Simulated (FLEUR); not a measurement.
# Anisotropy of free-standing square Fe monolayer, spacing 2.394 A with FLEUR

One state of free-standing square Fe monolayer, spacing 2.394 A is converged without symmetry. Force theorems then give its anisotropy.

Method: LDA (VWN); all-electron FLAPW film, Dirac cores, scalar-relativistic bands, in FLEUR MaX-R8.1.

## (1) Set-up

The cell holds 1 atom: 1 Fe. Cell: a = 2.394 Å, b = 2.394 Å, c = 14.000 Å, α = 90.0°, β = 90.0°, γ = 90.0°. Model lattice. Vacuum lies along c.

Structure file:

```xyz
1
Lattice="2.3940 0.0000 0.0000 0.0000 2.3940 0.0000 0.0000 0.0000 14.0000" Properties=species:S:1:pos:R:3
Fe    0.0000    0.0000    7.0000
```

The settings of this session are cheaper than careful work needs (see the inputs), so it shows what such settings give, not the properties of the crystal.

The step “cone spirals” was refused by the program and is left out. The step “spirals along a path, cone 90” was refused by the program and is left out.

## (2) Self-consistent state

The force theorems are single passes in this state's potential, so it has to be converged first.

No symmetry is used, so that later steps may turn the spins freely; k and −k are joined. FLEUR takes the sheet as a true film: the images along c are dropped, heights are typed in bohr, and the vacuum on both sides is semi-infinite. inpgen writes inp.xml from crystal.txt; cutoffs, mixing, functional, smearing and local orbitals are then set in the file. The k list scf (kpts.xml, not shown) is a Γ-centred 10×10×1 mesh; where the ranks do not divide the number of points, some are split in two of half the weight.

Contents of inp.xml:

```
<?xml version="1.0" encoding="UTF-8" standalone="no"?>
<fleurInput fleurInputVersion="0.39">
   <comment>
      Fe
   </comment>
   <calculationSetup>
      <cutoffs Kmax="3.05" Gmax="9.1" GmaxXC="9.1" numbands="0"/>
      <scfLoop itmax="120" minDistance="0.00002" maxIterBroyd="15" imix="Anderson" alpha="0.03" precondParam="0.0" spinf="2.0" sdNocoIR="T"/>
      <coreElectrons ctail="F" frcor="F" kcrel="0" coretail_lmax="0"/>
      <xcFunctional name="vwn" relativisticCorrections="F"/>
      <magnetism jspins="2" l_noco="F" l_ss="F">
         <qss>0.0 0.0 0.0</qss>
         <mtNocoParams l_mperp="F" l_mtNocoPot="F" l_relaxSQA="F" mag_mixing_scheme="0" mix_RelaxWeightOffD="1.0" l_constrained="F" mix_constr="1.0"/>
         <sourceFreeMag l_sourceFree="F" l_scaleMag="F" mag_scale="1.0"/>
      </magnetism>
      <soc l_soc="F" theta="0.0" phi="0.0" spav="F"/>
      <expertModes spex="0" secvar="F"/>
      <geometryOptimization l_f="F" forcealpha="1.0" forcemix="BFGS" epsdisp="0.00001" epsforce="0.00001"/>
      <ldaU l_linMix="F" mixParam="0.05" spinf="1.0"/>
   </calculationSetup>
   <cell>
      <bzIntegration valenceElectrons="16.0" mode="gauss" fermiSmearingEnergy="0.0055124">
         <kPointListSelection listName="scf"/>
         <xi:include xmlns:xi="http://www.w3.org/2001/XInclude" href="kpts.xml"> </xi:include>
      </bzIntegration>
      <xi:include xmlns:xi="http://www.w3.org/2001/XInclude" href="sym.xml"> </xi:include>
      <filmLattice scale="1.0" dVac="5.1" dTilda="7.6">
         <bravaisMatrixFilm>
            <row-1>    4.5240043422924003     0.0000000000000000</row-1>
            <row-2>    0.0000000000000000     4.5240043422924003</row-2>
         </bravaisMatrixFilm>
         <vacuumEnergyParameters vacuum="1" spinUp="-.25" spinDown="-.25"/>
         <vacuumEnergyParameters vacuum="2" spinUp="-.25" spinDown="-.25"/>
      </filmLattice>
   </cell>
   <atomSpecies>
      <species name="Iron (Fe) 2.800" element="Fe" atomicNumber="26">
         <mtSphere radius="2.15" gridPoints="711" logIncrement="0.017"/>
         <atomicCutoffs lmax="8" lnonsphr="6"/>
         <electronConfig flipSpins="F">
            <coreConfig>(1s1/2) (2s1/2) (2p1/2) (2p3/2)</coreConfig>
            <valenceConfig>(3s1/2) (3p1/2) (3p3/2) (4s1/2) (3d3/2) (3d5/2)</valenceConfig>
            <stateOccupation state="(3d3/2)" spinUp="1.4" spinDown="1.0"/>
            <stateOccupation state="(3d5/2)" spinUp="3.0" spinDown="0.6"/>
         </electronConfig>
         <energyParameters s="4" p="4" d="3" f="4"/>
         <lo type="SCLO" l="0" n="3" eDeriv="0"/>
         <lo type="SCLO" l="1" n="3" eDeriv="0"/>
      </species>
   </atomSpecies>
   <atomGroups>
      <atomGroup species="Iron (Fe) 2.800">
         <filmPos label="                   1">.0000000000 .0000000000 .0000000000</filmPos>
         <force calculate="T" relaxXYZ="TTT"/>
         <nocoParams  alpha="0.0" beta="0.0"/>
      </atomGroup>
   </atomGroups>
   <output dos="F" band="F" slice="F">
      <bandDOS minEnergy="-.5*Htr" maxEnergy="0.5*Htr" sigma="0.015" storeEVData="T"/>
      <plotting iplot="0" polar="F">
         <plot TwoD="T" vec1="  1.0  0.0  0.0" vec2="  0.0  1.0  0.0" vec3="  0.0  0.0  1.0" zero="  0.0  0.0 -0.5" file="plot"/>
      </plotting>
      <moessbauerParams electricFieldGradient="F" isomerShift="F" coreHyperfine="F" valenceHyperfine="F"/>
   </output>
</fleurInput>
```

Contents of crystal.txt:

```
Fe
&input film=T cartesian=F /
2.39400000000  0.00000000000  0.00000000000
0.00000000000  2.39400000000  0.00000000000
0.00000000000  0.00000000000  1.00000000000
1.8897261246
1.0 1.0 1.0

1
26 0.00000000000  0.00000000000  0.00000000000 : 2.800

&kpt div1=10 div2=10 div3=1 gamma=T /
```

Command:

```sh
> OMP_NUM_THREADS=1 inpgen -f crystal.txt -nosym -noco > inpgen.log  # inp.xml is then edited as shown
> OMP_NUM_THREADS=1 mpirun -n 4 fleur_MPI > fleur.log
```

What it wrote:

```text
Welcome to FLEUR        (www.flapw.de)
      MaX-Release 8.1          (www.max-centre.eu)

 ========== k-point set info ==========
 Selected k-point list: scf
 k-point list type: mesh
 0 x 0 x 0
 Number of k points: 52

 ------------Calculation Setup---------------------------
 Number of MPI-tasks      :            4
 Number of PE/node        :            4
 Number of OMP-threads    :            1
 k-points in parallel     :            4
 pe's per k-point         :            1
 No of k-point loops      :           13
 Eigenvalue solver        :       lapack
 Number of basis functions:           90
 Approximate size of matrices (H+S) per k-point:         0.000 GB
 --------------------------------------------------------
 Complex matrix made real
 Complex matrix made real
 Iteration:     1   Distance:      11.70711192 me/bohr^3
 Iteration:     2   Distance:      11.28560129 me/bohr^3
 Iteration:     3   Distance:       7.99974409 me/bohr^3
 Iteration:     4   Distance:       6.76078545 me/bohr^3
 Iteration:     5   Distance:       2.89992132 me/bohr^3
 Iteration:     6   Distance:       2.69593029 me/bohr^3
 Iteration:     7   Distance:       1.16014986 me/bohr^3
 Iteration:     8   Distance:       0.68232172 me/bohr^3
 Iteration:     9   Distance:       0.67918096 me/bohr^3
 Iteration:    10   Distance:       0.29474896 me/bohr^3
 Iteration:    11   Distance:       0.30837324 me/bohr^3
 Iteration:    12   Distance:       0.17121137 me/bohr^3
 Iteration:    13   Distance:       0.15029643 me/bohr^3
 Iteration:    14   Distance:       0.07715385 me/bohr^3
 Iteration:    15   Distance:       0.07577551 me/bohr^3
 Iteration:    16   Distance:       0.07422210 me/bohr^3
 Iteration:    17   Distance:       0.04352105 me/bohr^3
 Iteration:    18   Distance:       0.02633283 me/bohr^3
 Iteration:    19   Distance:       0.01458251 me/bohr^3
 Iteration:    20   Distance:       0.00661734 me/bohr^3
 Iteration:    21   Distance:       0.00181590 me/bohr^3
 Iteration:    22   Distance:       0.00186655 me/bohr^3
 Iteration:    23   Distance:       0.00013697 me/bohr^3
 Iteration:    24   Distance:       0.00003637 me/bohr^3
 Iteration:    25   Distance:       0.00002647 me/bohr^3
 Iteration:    26   Distance:       0.00000627 me/bohr^3

 ********************************************************************
 Run finished successfully
 Stop message:
   all done
 ********************************************************************

--- out.xml (last complete iteration) ---
<iteration numberForCurrentRun="   26" overallNumber="   26">
         <energyParameters units="Htr">
            <atomicEP atomType="1" spin="1" branch="4s" branchLowest="-3.39" branchHighest="1.76" value="-0.3476753343"/>
            <atomicEP atomType="1" spin="1" branch="4p" branchLowest="-2.14" branchHighest="2.36" value="-0.2163521256"/>
            <atomicEP atomType="1" spin="1" branch="3d" branchLowest="-9.99" branchHighest="-0.11" value="-0.2765744827"/>
            <atomicEP atomType="1" spin="1" branch="4f" branchLowest="-9.99" branchHighest="3.33" value="0.0956413415"/>
            <loAtomicEP atomType="1" spin="1" branch="3s" branchLowest="-30.00" branchHighest="-3.39" value="-3.4051348724"/>
            <loAtomicEP atomType="1" spin="1" branch="3p" branchLowest="-25.58" branchHighest="-2.14" value="-2.1717106082"/>
            <vacuumEP vacuum="1" spin="1" vzIR="-0.2964714364" vzInf="-0.0000234857" value="-0.2500234857"/>
            <vacuumEP vacuum="2" spin="1" vzIR="-0.2964714355" vzInf="-0.0000234845" value="-0.2500234845"/>
            <atomicEP atomType="1" spin="2" branch="4s" branchLowest="-3.28" branchHighest="1.83" value="-0.3137997396"/>
            <atomicEP atomType="1" spin="2" branch="4p" branchLowest="-2.03" branchHighest="2.44" value="-0.1848574710"/>
            <atomicEP atomType="1" spin="2" branch="3d" branchLowest="-9.99" branchHighest="0.00" value="-0.1939118845"/>
            <atomicEP atomType="1" spin="2" branch="4f" branchLowest="-9.99" branchHighest="3.41" value="0.1251556174"/>
            <loAtomicEP atomType="1" spin="2" branch="3s" branchLowest="-29.95" branchHighest="-3.28" value="-3.2979209510"/>
            <loAtomicEP atomType="1" spin="2" branch="3p" branchLowest="-25.54" branchHighest="-2.03" value="-2.0673979785"/>
            <vacuumEP vacuum="1" spin="2" vzIR="-0.2858308443" vzInf="-0.0000234857" value="-0.2500234857"/>
            <vacuumEP vacuum="2" spin="2" vzIR="-0.2858308434" vzInf="-0.0000234845" value="-0.2500234845"/>
         </energyParameters>
         <FermiEnergy value="-0.1826736207" units="Htr"/>
         <valenceDensity>
            <mtCharges spin="1">
               <mtCharge atomType="1" total="8.5452513" s="1.1698710" p="3.0591899" d="4.3095620" f="0.0044223"/>
            </mtCharges>
            <mtCharges spin="2">
               <mtCharge atomType="1" total="5.8312901" s="1.1449192" p="3.0499569" d="1.6328034" f="0.0022339"/>
            </mtCharges>
            <spinDependentCharge spin="1" total="9.4278436" interstitial="0.7523507" mtSpheres="8.5452513" vacuum1="0.0651208" vacuum2="0.0651208"/>
            <spinDependentCharge spin="2" total="6.5721582" interstitial="0.6297746" mtSpheres="5.8312901" vacuum1="0.0555467" vacuum2="0.0555467"/>
            <totalCharge value="16.0000017976"/>
         </valenceDensity>
         <coreStates atomType="     1" atomicNumber=" 26" spin="1" kinEnergy="    572.8988286385" eigValSum="   -363.2616514916" lostElectrons=" 0.000000">
            <state n="1" l="0" j="0.5" energy="-256.5015737171" weight="1.0000000000"/>
            <state n="2" l="0" j="0.5" energy="-29.9976512870" weight="1.0000000000"/>
            <state n="2" l="1" j="0.5" energy="-25.8921836219" weight="1.0000000000"/>
            <state n="2" l="1" j="1.5" energy="-25.4351214328" weight="2.0000000000"/>
         </coreStates>
         <coreStates atomType="     1" atomicNumber=" 26" spin="2" kinEnergy="    573.3730956328" eigValSum="   -363.0891828343" lostElectrons=" 0.000000">
            <state n="1" l="0" j="0.5" energy="-256.5010373148" weight="1.0000000000"/>
            <state n="2" l="0" j="0.5" energy="-29.9458484132" weight="1.0000000000"/>
            <state n="2" l="1" j="0.5" energy="-25.8528304594" weight="1.0000000000"/>
            <state n="2" l="1" j="1.5" energy="-25.3947333235" weight="2.0000000000"/>
         </coreStates>
         <allElectronCharges>
            <spinDependentCharge spin="1" total="14.4278436" interstitial="0.7523507" mtSpheres="13.5452513" vacuum1="0.0651208" vacuum2="0.0651208"/>
            <spinDependentCharge spin="2" total="11.5721582" interstitial="0.6297746" mtSpheres="10.8312901" vacuum1="0.0555467" vacuum2="0.0555467"/>
            <totalCharge value="26.0000017978"/>
         </allElectronCharges>
         <magneticMomentsInMTSpheres units="muBohr">
            <globalMagMoment atomType="1" vec="0.00000   0.00000   2.71396"/>
            <localMagMoment atomType="1" vec="0.00000   0.00000   2.71396"/>
         </magneticMomentsInMTSpheres>
         <moessbauerParams unitsHFF="kG" unitsIS="e/bohr^3" unitsEFG="Htr/bohr^2">
         </moessbauerParams>
         <totalEnergy value="    -1270.4511330622" units="Htr">
            <sumOfEigenvalues value="     -747.7509912170">
               <coreElectrons value="-726.3508343260"/>
               <valenceElectrons value="-21.4001568910"/>
            </sumOfEigenvalues>
            <densityCoulombPotentialIntegral value="-1964.0156207681"/>
            <densityEffectivePotentialIntegral value="-2034.9445365050"/>
            <chargeDenXCDenIntegral value="-53.5842179370"/>
            <FockExchangeEnergyValence value="0.0000000000"/>
            <FockExchangeEnergyCore value="0.0000000000"/>
            <atomTypeDependentContributions atomType="1">
               <electronNucleiInteractionDifferentMTs value="1515.2405747774"/>
               <MadelungTerm value="-6.8120752517"/>
            </atomTypeDependentContributions>
            <tkbTimesEntropy value="0.0000000000"/>
            <freeEnergy value="-1270.4511330622"/>
            <extrapolationTo0K value="-1270.4511330622"/>
         </totalEnergy>
         <densityConvergence units="me/bohr^3">
            <chargeDensity spin="1" distance="0.0000024205"/>
            <chargeDensity spin="2" distance="0.0000044714"/>
            <overallChargeDensity distance="0.0000035226"/>
            <spinDensity distance="0.0000062687"/>
         </densityConvergence>
      </iteration>
```

Elapsed: 16 s, on 4 MPI ranks of Intel Xeon Platinum 8488C (Sapphire Rapids), shared host; peak memory 0.42 GiB; 64 s of CPU time.

Numbers from this step:

- free energy: -34570.7365 eV
- program's band gap on this mesh (in a metal only a level spacing): 0 eV
- magnetization: 2.856 μB
- final state: ferromagnetic
- largest moment: 2.714 μB

After 26 cycles the largest moment stands at 2.71 μB.

## (3) Anisotropy by the force theorem

Anisotropy is a small difference, so it is taken from sums over occupied states at a frozen potential, where most errors cancel.

One pass with spin–orbit coupling for each direction, from the saved density. Inversion lets half of the mesh serve, which the program's warning doesn't know. The k list mae (kpts.xml, not shown) is a Γ-centred 27×27×1 mesh.

inp.xml: that of step 2 with these lines changed.

```diff
@@ -6,4 +6,4 @@
    <calculationSetup>
-      <cutoffs Kmax="3.05" Gmax="9.1" GmaxXC="9.1" numbands="0"/>
-      <scfLoop itmax="120" minDistance="0.00002" maxIterBroyd="15" imix="Anderson" alpha="0.03" precondParam="0.0" spinf="2.0" sdNocoIR="T"/>
+      <cutoffs Kmax="3.05" Gmax="9.1" GmaxXC="9.1" numbands="40"/>
+      <scfLoop itmax="1" minDistance="0.00002" maxIterBroyd="15" imix="Anderson" alpha="0.03" precondParam="0.0" spinf="2.0" sdNocoIR="T"/>
       <coreElectrons ctail="F" frcor="F" kcrel="0" coretail_lmax="0"/>
@@ -15,3 +15,3 @@
       </magnetism>
-      <soc l_soc="F" theta="0.0" phi="0.0" spav="F"/>
+      <soc l_soc="T" theta="0.0" phi="0.0" spav="F"/>
       <expertModes spex="0" secvar="F"/>
@@ -22,3 +22,3 @@
       <bzIntegration valenceElectrons="16.0" mode="gauss" fermiSmearingEnergy="0.0055124">
-         <kPointListSelection listName="scf"/>
+         <kPointListSelection listName="mae"/>
          <xi:include xmlns:xi="http://www.w3.org/2001/XInclude" href="kpts.xml"> </xi:include>
@@ -64,2 +64,5 @@
    </output>
+   <forceTheorem>
+      <MAE theta="0.0 1.5707963 1.5707963" phi="0.0 0.0 1.5707963"/>
+   </forceTheorem>
 </fleurInput>
```

Command:

```sh
> OMP_NUM_THREADS=1 mpirun -n 4 fleur_MPI -warn_only > fleur.log
```

What it wrote:

```text
[banner, memory and clock lines left out]
Welcome to FLEUR        (www.flapw.de)
      MaX-Release 8.1          (www.max-centre.eu)
************FLEUR-Warning*****************
Error message: k-point set is not compatible to missing time-reversal symmetry in calculation.
Error occurred in subroutine: gen_bz
Error from PE:1/4
*****************************************
************FLEUR-Warning*****************
Error message: k-point set is not compatible to missing time-reversal symmetry in calculation.
Error occurred in subroutine: gen_bz
Error from PE:0/4
Other PEs with error messages:
     1-k-point set is not compatible to missing time-reversal symmetry in calculation.
*****************************************

 ========== k-point set info ==========
 Selected k-point list: mae
 k-point list type: mesh
 0 x 0 x 0
 Number of k points: 368

 [... set-up left out ...]
 ********************************************************************
 Run finished successfully
 Stop message:
   Forcetheorem MAE
 ********************************************************************

--- out.xml (force theorem) ---
<Forcetheorem_MAE Angles="3" units="Htr">
            <Angle theta="0.0000000" phi="0.0000000" ev-sum="-21.400598221"/>
            <Angle theta="1.5707963" phi="0.0000000" ev-sum="-21.400588677"/>
            <Angle theta="1.5707963" phi="1.5707963" ev-sum="-21.400588677"/>
         </Forcetheorem_MAE>
```

Wall time 6.7 s (4 MPI ranks); peak memory 0.35 GiB; 26 s of CPU time.

Anisotropy energies, by row:

| axis | x | y | z | band energy less the first axis' (meV a cell) |
| --- | --- | --- | --- | --- |
| z | 0 | 0 | 1 | 0 |
| x | 1 | 0 | 0 | 0.2597 |
| y | 0 | 1 | 0 | 0.2597 |

Shape anisotropy is not in these numbers.

## (4) Results

```yaml
reference_state: ferromagnetic
largest_sphere_moment: 2.71 μB
easy_direction_of_those_tried: z
energy_along_x_less_z_force_theorem: 0.260 meV a primitive cell
```

**Reading.** By the force theorem the moments prefer z; shape anisotropy is not in it, and in a film it favours the plane. It is not shown converged in the mesh. The state was typed, and no other order was converged beside it, so it need not be the ground state. The smearing is not Fermi–Dirac, so its width is no temperature.

[Logs and program files are shortened in this print: banners, set-up blocks, solver, clock and traceback lines can be left out without a mark of their own.]

[Logs are printed without paths, hosts, clocks, repeated set-up lines and the standing remarks that a program may print on its own settings, such as how far it seeks lower states.]

[Hosts, paths, dates, database ids (printed as entryN), source tags and the programs' standing remarks are cut or masked in the printed files.]

[Where a cell is said to come from a database of computed structures, the database is the Materials Project.]
